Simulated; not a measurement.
# Simulated STM of 1T-CrO2, 2 layers, AB, part 3 of 3

Aim: Tersoff-Hamann images and vacuum spectra of 1T-CrO2, 2 layers, AB.

Plane-wave DFT, r2SCAN-D4, built-in PAW (the session's first sound run).

So far. Step 2 (Relaxing the slab): The lattice constant a goes from 2.784 to 2.875 Å.

### Step 3. Band densities for the images (continued)

Level of this step: plane-wave DFT, r2SCAN-D4, built-in PAW; Tersoff-Hamann images.

Band density in the ca plane at fractional y = 0.000, with atoms of Cr and O within 0.2 Å of it.

Ten steps, logarithmic in the rise over the least value, from '0' (0.0 Å⁻³) to '9' (1.7 Å⁻³), each cell a mean:
```
00000000000000000000147986310002553100000000
00000000000000000000024663100001222111000000
00000000000000000000012321100000012321100000
00000000000000000000000000000000013431110000
00000000000000000000011111000000013431100000
00000000000000000000013542100000111221000000
00000000000000000000136875200002343100000000
00000000000000000000148996310013554100000000
```
Columns run along c (16.0 Å, from fractional 0.04 to 0.73 of the cell), rows up along a (2.9 Å). Atoms in or near the plane, at fractional coordinates: Cr at (0.40, 0.00), O at (0.55, 0.00).

Band density in the ca plane at fractional y = 0.000, with atoms of Cr and O within 0.2 Å of it.

Ten steps, logarithmic in the rise over the least value, from '0' (0.0 Å⁻³) to '9' (2.1 Å⁻³), each cell a mean:
```
00000000000000000000147986310025776410000000
00000000000000000000124663210013444211000000
00000000000000000001122322211001122332211000
00000000000000000001221112221000013432221000
00000000000000000001222112211000113432221000
00000000000000000001123442110002333221110000
00000000000000000000136875210014665310000000
00000000000000000000258997310025887410000000
```
Columns run along c (16.0 Å, from fractional 0.04 to 0.73 of the cell), rows up along a (2.9 Å). Atoms in or near the plane, at fractional coordinates: Cr at (0.40, 0.00), O at (0.55, 0.00).

By hand: a state at energy E under a flat barrier decays with κ = 0.512 √(barrier in eV) Å⁻¹. For the window at +0.8 V the mean barrier is 7.53 − (+0.40) = 7.13 eV, so κ = 1.37 Å⁻¹ for states at the zone centre; the fit gives 1.50 Å⁻¹. It is larger, as for states with momentum along the surface, which decay faster.

Over the biases and setpoints the corrugation runs from 0.059 to 0.41 Å.

### Step 4. A changed input

A run with a changed input: it repeats the earlier run that gave the images with kpoints.mp_grid.grid from [24, 24, 1] to [6, 6, 1]; its output block differs too.

input.yaml reads:

```yaml
crystal:
  lattice:
    - [2.8752177121, 0.0, 0.0]
    - [-1.4376088561, 2.4900115801, 0.0]
    - [0.0, 0.0, 23.308162309]
  atoms:
    - { symbol: O, position: [0.6666666667, 0.3333333333, 0.3646791149], spin: -0.09 }
    - { symbol: Cr, position: [0.0, 0.0, 0.4049123273], spin: 1.83 }
    - { symbol: O, position: [0.3333333333, 0.6666666667, 0.4450646155], spin: -0.1 }
    - { symbol: O, position: [0.0, 0.0, 0.5549353845], spin: -0.1 }
    - { symbol: Cr, position: [0.3333333333, 0.6666666667, 0.5950876727], spin: 1.83 }
    - { symbol: O, position: [0.6666666667, 0.3333333333, 0.6353208851], spin: -0.09 }
magnetization:
  spin_polarized: true
kpoints:
  mp_grid: { grid: [6, 6, 1] }
hamiltonian:
  xc: r2scan
  dispersion: d4
scf:
  occupations: { method: fermi_dirac, width: 0.05 }
  convergence: { dr2_threshold: 1.0e-09 }
  n_extra_bands: 13
efield:
  axis: 3
  dipole_correction: true
  ramp_position: 0.97
  ramp_width: 0.06
output:
  band_densities: [{ e_range: [-2.0, 0] }, { e_range: [0, 2.0] }]
  write_potential: true
  write_density: true
  volumetric_format: npy
```

On the command line:

```sh
dft run input.yaml --threads 4 --pin off --max-ram 6144MiB --backend cpu --events-out ev --progress --plain --runs-dir out
```

Numbers of over 12 decimals in the logs are rounded to 6 here.

Log:

```text
[...]
Crystal: 6 atoms, lattice volume = 166.871 Å³
Basis set: ecut = 500 eV, 4189 PW (Γ), exchange–correlation on 96×96×720 points (64 copies of the dense FFT grid, shifted against one another)
Bands: 39, of which v1, the nominal top of the filled ones, is band 26 counted from 1 (25 counted from 0)
Symmetry: 6 space group operations
k-points: 7 of 36 (time reversal used)
[...]
Starting moments: Σ|m| = 4.04 μB on 6 of 6 sites
[...]
SCF iter   1: F=—  HF=-9031.966795 eV  |F-HF|=—  |Δ(HF+E_count)|=         —  Δρ=6.44e-2 (↑5.32e-2 ↓6.44e-2)  dr2=2.26e1  dr2_τ=3.14e-1  dr2_m=3.72e-1  M=3.978 μB ∫|m|=4.064 μB  β_m=1.00  ethr=3.10e-3  p=-0.000 e·Å  D=-7.28e-15 V/Å  ΔV_dip=0.00 eV  dr2_dipole=3.90e-8  V_vac-E_F(+/−)=4.65/4.65 eV  ⟨swp⟩=7.6  Hψ=2490  notcnv=0  defer=15
[...]
SCF iter  29: F=-9041.478140 eV  HF=-9041.478140 eV  |F-HF|=4.91e-11  |Δ(HF+E_count)|=  1.46e-11  Δρ=6.68e-8 (↑6.68e-8 ↓2.60e-8)  dr2=4.95e-11  dr2_τ=2.12e-13  dr2_m=1.10e-12  M=4.000 μB ∫|m|=4.861 μB  ethr=1.00e-12  p=0.000 e·Å  D=5.24e-8 V/Å  ΔV_dip=-0.00 eV  dr2_dipole=9.68e-12  V_vac-E_F(+/−)=7.45/7.45 eV  ⟨swp⟩=4.4  Hψ=1534  notcnv=0
[...]
SCF 1 converged in 29 iterations: F = -9041.478140 eV  dr2 = 4.95e-11
[...]
SCF converged after 29 iterations
[...]
Magnetization: 4.0000 μB (28.0000 up, 24.0000 down)
Absolute magnetization: 4.8609 μB (∫|ρ↑−ρ↓|, with the PAW one-centre terms)
[...]
Per-site moments (μB) at R_I (Å): [(-0.092304, 0.786462), (1.829341, 0.786079), (-0.096500, 0.786079), (-0.096500, 0.786079), (1.829342, 0.786079), (-0.092303, 0.786462)]
Free energy (F): -9041.478140 eV
[...]
Internal energy: -9041.447937 eV  (E = F + TS)
E sigma→0 (E₀):  -9041.463039 eV
Entropy (-TS):   -0.030202 eV (-5.034 meV/atom)
Fermi energy:    -1.452337 eV
Dipole field:    D = -0.000005 V/Å  (p = -0.000004 e·Å, saw-weighted, corrected)
Work function:   Φ+ = 7.4547 eV   Φ− = 7.4546 eV
[...]
--- Band table (eV; the first three rows and the last of 14) ---
  k-point 0 ↑: bands = [... 22 lower, -3.0036, -2.9981, -2.9981, -2.9785, -2.9785, -2.9668, -0.6665, -0.5866, ... 9 higher]
  k-point 1 ↑: bands = [... 22 lower, -3.1514, -2.7714, -2.2735, -2.0934, -2.0062, -1.9783, -0.7684, -0.6633, ... 9 higher]
  k-point 2 ↑: bands = [... 22 lower, -3.2494, -3.1076, -1.9452, -1.9262, -1.9027, -1.8013, -1.3766, -1.2930, ... 9 higher]
  k-point 6 ↓: bands = [... 22 lower, -4.2644, -4.2644, 0.6416, 0.6416, 1.7249, 1.7274, 1.7290, 1.7290, ... 9 higher]
--- Band densities, each state counted as filled ---
  window                                       electrons  max residual (eV)  cut levels
  e_range: [-2, 0]                   5.027778 + 1.138889             1.2e-6           0
  e_range: [0, 2]                    2.111111 + 0.194444             2.4e-4           0
```

It took 17 s on 4 threads of Arm Neoverse V2, shared host; peak memory 0.86 GiB.

| quantity | this run | earlier run | difference |
| --- | --- | --- | --- |
| work function, upper face (eV) | 7.455 | 7.529 | -0.074 |
| total moment (μB) | 4.000 | 4.000 | -5.1e-13 |
| decay constant at -2 V (Å⁻¹) | 1.610 | 1.616 | -0.0057 |
| corrugation at -2 V, setpoint from 2.5 Å (Å) | 0.3073 | 0.3379 | -0.031 |
| corrugation at -2 V, setpoint from 2.5 Å, polarised tip (Å) | 0.3104 | 0.3403 | -0.030 |
| decay constant at +2 V (Å⁻¹) | 1.463 | 1.463 | 4.5e-4 |
| corrugation at +2 V, setpoint from 2.5 Å (Å) | 0.3615 | 0.3483 | 0.013 |

What moves beyond 0.01 in its unit (for the dipole 0.5 % and 5e-5 e·Å, for corrugations under 0.1 Å a tenth of their size): work function, upper face (-0.0744 eV), corrugation at -2 V, setpoint from 2.5 Å (-0.0306 Å), corrugation at -2 V, setpoint from 2.5 Å, polarised tip (-0.0299 Å) and corrugation at +2 V, setpoint from 2.5 Å (+0.0133 Å).

The change shows in the results, which are not taken further.

### Step 5. Summary of results

```
work function                                                         : 7.53 eV
filled states, sample bias -0.8 V, setpoint the mean density at 2.5 Å : corrugation 0.41 Å, highest over O
filled states, sample bias -0.8 V, setpoint the mean density at 4 Å   : corrugation 0.13 Å, highest over O
filled states, sample bias -2 V, setpoint the mean density at 2.5 Å   : corrugation 0.34 Å, highest over O
filled states, sample bias -2 V, setpoint the mean density at 4 Å     : corrugation 0.087 Å, highest over O
filled states, sample bias -3 V, setpoint the mean density at 2.5 Å   : corrugation 0.36 Å, highest over O
filled states, sample bias -3 V, setpoint the mean density at 4 Å     : corrugation 0.098 Å, highest over O
empty states, sample bias +0.8 V, setpoint the mean density at 2.5 Å  : corrugation 0.37 Å, highest over O
empty states, sample bias +0.8 V, setpoint the mean density at 4 Å    : corrugation 0.085 Å, highest over O
empty states, sample bias +2 V, setpoint the mean density at 2.5 Å    : corrugation 0.35 Å, highest over O
empty states, sample bias +2 V, setpoint the mean density at 4 Å      : corrugation 0.071 Å, highest over O
empty states, sample bias +3 V, setpoint the mean density at 2.5 Å    : corrugation 0.25 Å, highest over O
empty states, sample bias +3 V, setpoint the mean density at 4 Å      : corrugation 0.059 Å, highest over O
```

What this shows: The bright spots lie over O in the filled states and over O in the empty states, with corrugations from 0.059 to 0.41 Å. Between 3 and 5 Å the density falls as exp(−2κz) with κ from 1.42 to 1.64 Å⁻¹, so the current drops by a factor of 17 to 26 per ångström. A spin-polarised tip changes the corrugation; over all biases run the largest change is from 0.25 to 0.29 Å. The Tersoff-Hamann model takes an s-wave tip and leaves out forces between tip and sample. Images nearer than 3 Å are at the edge of what it can describe. The magnetic order is the one reached from the typed start; other orders were not compared.

[Logs are printed without paths, hosts, clocks, repeated set-up lines and the standing remarks that a program may print on its own settings, such as how far it seeks lower states.]

[Hosts, paths, dates, database ids (printed as entryN), source tags and the programs' standing remarks are cut or masked in the printed files.]
